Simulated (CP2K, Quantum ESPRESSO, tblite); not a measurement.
# Running fluorite-type ZrO2, displaced supercell (96 atoms) with tblite

How near does tblite come to plane waves for fluorite-type ZrO2, displaced supercell (96 atoms)?

Method: the method is named at each step, in tblite 0.8.0.

## Step 1: Starting point

The cell holds 96 atoms: 32 Zr and 64 O. Its edges and angles: a = 10.140 Å, b = 10.140 Å, c = 10.140 Å, α = 90.0°, β = 90.0°, γ = 90.0°. It derives from ZrO2 (fluorite-type), repeated 2×2×2. Fluorite-type ZrO2 (a = 5.07 Å), 2 x 2 x 2 conventional cells; every coordinate displaced by a Gaussian of 0.09 Å. Then every atom was moved at random, 0.05 Å r.m.s. a Cartesian component.

The yardstick, on the same geometry:

```
method                                           : Kohn-Sham DFT, PBE, SSSP efficiency 1.3.0 pseudopotentials, plane waves (Quantum ESPRESSO 7.5); sssp-pbe-1.3.0-efficiency, cutoffs 60/480 Ry, Γ point
r.m.s. force component                           : 2.088 eV/Å
longest force                                    : 10.4 eV/Å
pressure                                         : 17.37 GPa
gap (highest filled to lowest empty level) : 2.059 eV
time                                             : 30 min on 1 thread of Arm Neoverse N1, shared host
CPU time                                         : 30 min
```

## Step 2: GFN1-xTB

Method: GFN1-xTB tight binding, diagonalisation.

run.py reads:

```python
import numpy as np
from ase.io import read
from tblite.ase import TBLite

atoms = read("structure.xyz")
atoms.calc = TBLite(method="GFN1-xTB", electronic_temperature=580, accuracy=1.0, max_iterations=250, mixer_damping=0.4, verbosity=1)
energy = atoms.get_potential_energy()
forces = atoms.get_forces()
print(f"energy {energy:.6f} eV")
print("forces (eV/A)")
for i, (a, f) in enumerate(zip(atoms, forces)):
    print(f"{i:4d} {a.symbol:2s} {f[0]:10.5f} {f[1]:10.5f} {f[2]:10.5f}")
stress = -atoms.get_stress(voigt=False) * 160.21766
print("stress (GPa, compression positive)")
for row in stress:
    print(" ".join(f"{x:10.4f}" for x in row))
print("charges (e)")
print(np.array2string(atoms.get_charges(), precision=4, suppress_small=True, max_line_width=110, threshold=100000))
```

structure.xyz reads:

```xyz
96
Lattice="10.14000 0.00000 0.00000 0.00000 10.14000 0.00000 0.00000 0.00000 10.14000" Properties=species:S:1:pos:R:3 pbc="T T T"
Zr 10.09001 0.05922 10.06588
O 1.10252 1.17147 1.22065
O 3.88575 3.69218 3.77745
Zr 0.24427 2.41160 2.53814
O 1.38198 3.75910 3.75535
O 3.80676 1.22197 1.38827
Zr 2.60699 10.13970 2.65840
O 3.81629 1.31607 3.70222
O 1.31222 3.86344 1.16103
Zr 2.48278 2.61257 9.97776
O 3.91810 3.79419 1.36870
O 1.19520 1.27581 3.71874
Zr 0.07869 0.17988 5.15619
O 1.26314 1.32357 6.53949
O 3.61927 3.67119 8.89501
Zr 9.99895 2.39304 7.59770
O 1.29609 3.80574 8.77637
O 3.76995 1.16438 6.14403
Zr 2.50215 9.99774 7.51242
O 3.54657 1.24773 8.74727
O 1.33219 3.84205 6.34034
Zr 2.60639 2.65090 4.97377
O 3.74125 3.92621 6.28051
O 1.11550 1.17563 8.83863
Zr 0.08639 4.99953 0.15342
O 1.26497 6.08958 1.20595
O 3.66308 8.92624 3.79885
Zr 0.01065 7.58401 2.49921
O 1.12047 8.99195 3.84397
O 3.95663 6.29268 1.13416
Zr 2.63366 5.13104 2.38604
O 3.83718 6.21420 3.77441
O 1.30512 8.73348 1.36211
Zr 2.37246 7.64485 0.20909
O 3.74105 8.89826 1.26638
O 1.28819 6.31702 3.88210
Zr 0.03316 5.12476 5.14422
O 1.34609 6.26622 6.28285
O 3.66946 8.96548 8.93233
Zr 0.05415 7.83569 7.46152
O 1.17259 8.91742 8.75711
O 3.58408 6.38830 6.13876
Zr 2.58682 5.09941 7.56403
O 3.78719 6.30343 8.89653
O 1.29995 8.94794 6.30738
Zr 2.56218 7.50522 5.13713
O 3.89204 8.75599 6.50167
O 1.31567 6.36447 8.93973
Zr 5.26702 0.14358 0.16305
O 6.41659 1.21315 1.20788
O 8.83133 3.76853 3.83109
Zr 4.83455 2.47771 2.50661
O 6.35474 3.71864 3.69633
O 8.92939 1.40682 1.26162
Zr 7.49660 0.02829 2.42478
O 8.92513 1.23455 3.77096
[... 36 atom lines left out ...]
O 6.45198 8.75751 6.13176
Zr 7.55937 7.48423 4.98675
O 8.92229 8.77181 6.31134
O 6.39347 6.43758 8.93334
```

Command:

```sh
$ OMP_NUM_THREADS=1 python run.py > output.txt
```

Output:

```text
------------------------------------------------------------
  cycle        total energy    energy error   density error
------------------------------------------------------------
      1     -231.3441099023  -2.3153497E+02   1.4202235E+00
      2      590.1620826404   8.2150619E+02   4.1036730E+00
      3     -296.3055467938  -8.8646763E+02   9.9223441E-01
      4     -325.7197335032  -2.9414187E+01   5.2496543E-01
      5     -346.4513189628  -2.0731585E+01   1.7984890E-01
      6     -346.8513961670  -4.0007720E-01   1.4969902E-01
      7     -347.7103379032  -8.5894174E-01   8.3486805E-02
      8     -348.1897475611  -4.7940966E-01   1.5044797E-02
      9     -348.1784990185   1.1248543E-02   1.8184571E-02
     10     -348.1963653357  -1.7866317E-02   7.0889618E-03
     11     -348.1985942121  -2.2288764E-03   6.1354535E-03
     12     -348.1998578880  -1.2636759E-03   3.3133548E-03
     13     -348.2004102255  -5.5233753E-04   4.7346964E-04
     14     -348.2004271580  -1.6932469E-05   1.1022738E-04
     15     -348.2004280161  -8.5817061E-07   3.8199662E-05
     16     -348.2004280388  -2.2702011E-08   2.2208999E-05
     17     -348.2004280519  -1.3068529E-08   1.5115903E-05
------------------------------------------------------------
energy -9475.016262 eV
forces (eV/A)
   0 Zr    0.13137    0.10698    1.04827
   1 O     1.05154    0.03730   -0.11622
   2 O    -0.37005    0.40988    0.92262
   3 Zr   -1.16315    0.10772   -0.65808
   4 O    -0.10627   -0.19899   -0.47173
   5 O    -0.02566    0.06473   -1.71905
   6 Zr    0.27493   -1.01022    0.16931
   7 O    -0.91600   -0.85316    0.87296
   8 O     0.55648   -2.19602    0.48619
   9 Zr   -1.09214   -1.34635   -0.64344
  10 O    -1.30101    0.59549   -1.07969
  11 O     1.33885   -0.15834    1.51691
  12 Zr    0.05678   -0.74729   -1.09364
  13 O    -0.66886    0.05019   -1.54839
  14 O     2.62597    1.54801   -0.37482
  15 Zr    1.88251    0.60392   -0.85560
  16 O    -0.94467   -0.25496    0.61532
  17 O    -0.06882    0.63634    0.25444
  18 Zr    1.66361    0.06935    0.76672
  19 O     1.25676    0.85795    0.20064
  20 O    -0.40745   -0.14554   -0.68813
  21 Zr   -0.07609    0.39246    0.24616
  22 O     1.45799   -0.90376    0.60505
  23 O     2.31367    1.10971    1.16250
[...]
88 O    -0.83681    0.43279   -0.96267
  89 O    -2.19361    0.62383    2.12513
  90 Zr    0.15959   -0.47992    0.53171
  91 O     0.67530   -0.54941   -1.61408
  92 O     0.23783    0.90595    0.58783
  93 Zr   -0.81990    1.34894    0.65453
  94 O     0.69958   -0.35980   -0.65527
  95 O    -1.51619   -1.28895   -0.70191
stress (GPa, compression positive)
   26.1799     0.2704     0.7230
    0.2704    25.7867    -0.5933
    0.7230    -0.5933    26.2433
charges (e)
[ 0.92   -0.4526 -0.4395  0.9115 -0.4798 -0.4623  0.9115 -0.4484 -0.4625  0.9057 -0.4521 -0.4402  0.9221
 -0.4574 -0.4587  0.9068 -0.4532 -0.4747  0.9116 -0.4677 -0.4787  0.9219 -0.4449 -0.4306  0.9243 -0.4369
 -0.4608  0.9098 -0.4822 -0.4538  0.9392 -0.4612 -0.4296  0.8915 -0.4743 -0.4705  0.9052 -0.4392 -0.4614
  0.8858 -0.4442 -0.4359  0.9375 -0.4525 -0.4394  0.9115 -0.4599 -0.4956  0.8908 -0.4388 -0.454   0.9031
 -0.4372 -0.4487  0.9167 -0.4392 -0.4666  0.9041 -0.4518 -0.4494  0.8972 -0.4672 -0.4564  0.9115 -0.4801
 -0.4542  0.9056 -0.4176 -0.4665  0.8727 -0.4451 -0.4664  0.9296 -0.4433 -0.4626  0.9241 -0.4514 -0.4485
  0.8983 -0.4528 -0.4624  0.8989 -0.4738 -0.4283  0.9141 -0.4815 -0.4554  0.8993 -0.4551 -0.4542  0.9252
 -0.4592 -0.4467  0.9169 -0.4522 -0.4569]
```

Banners, paths, timers and routine set-up lines are dropped from the logs unmarked, and long logs keep their key lines alone; longer cuts are marked.

Compared with the plane-wave run:

- r.m.s. force component: 1.052 eV/Å
- r.m.s. difference of force components: 1194 meV/Å
- longest difference of force vectors: 5457 meV/Å
- force difference over r.m.s. force: 57.2 %
- slope of forces against the reference's: 0.4633
- correlation of force components: 0.9196
- pressure: 26.07 GPa
- pressure difference: 8.699 GPa

Length of the force difference by element (eV/Å):

```csv
element,atoms,mean,most
O,64,1.3,3.3
Zr,32,2.8,5.5
```

A closer look about O42, picked at random: 9 atoms, nearest first, numbered in the order of the input, with positions taken from that point.

```csv
atom,x,y,z,distance (Å),bonds,Mulliken charge (e),Fx,Fy,Fz (eV/Å)
O42,0.00,0.00,0.00,0.00,4,-0.44,2.64,-1.73,2.45
Zr46,-1.02,1.12,-1.00,1.82,8,0.91,-0.99,1.08,-1.69
Zr43,-1.00,-1.29,1.43,2.16,8,0.94,-1.97,0.23,-0.42
O38,-2.24,-0.12,0.14,2.25,4,-0.44,-0.86,0.69,1.29
Zr85,1.57,-1.48,-1.01,2.38,8,0.91,1.09,-0.09,-0.91
O32,0.25,-0.17,-2.36,2.38,4,-0.46,-0.47,0.36,-1.33
Zr88,1.35,1.09,1.64,2.39,8,0.90,-0.24,2.03,-0.11
O47,0.31,2.37,0.36,2.42,4,-0.46,0.04,0.31,-0.07
O23,0.16,-2.46,0.14,2.47,4,-0.44,1.46,-0.90,0.61
```

Atoms are counted from 1 here, from 0 in the log.

Forces lie 57 % from the reference's.

## Step 3: Outcome

```json
{"force difference from the reference": "tblite GFN1-xTB, 57 %"}
```

What this shows: Tight binding differs by 57 % (tblite GFN1-xTB); it is another model, with fitted parameters of its own, and the xTB methods hold dispersion. Its pressure misses by +8.7 GPa. Periodic xTB results under one method name differ between programs and library versions. The reference's pressure holds the uncorrected Pulay stress of its 60 Ry basis, so small pressure differences, and their order, may be the reference's own error. The reference's pressure of 17 GPa belongs to a cell and atoms that aren't relaxed at this level. The electronic-structure runs sample only Γ, in a cell whose shortest periodic width is 10 Å.

[Also dropped from logs without a mark: logging warnings of Python, and SIESTA's first energy breakdown and zero terms.]

[Logs are printed without paths, hosts, clocks, repeated set-up lines and the standing remarks that a program may print on its own settings, such as how far it seeks lower states.]

[Hosts, paths, dates, database ids (printed as entryN), source tags and the programs' standing remarks are cut or masked in the printed files.]
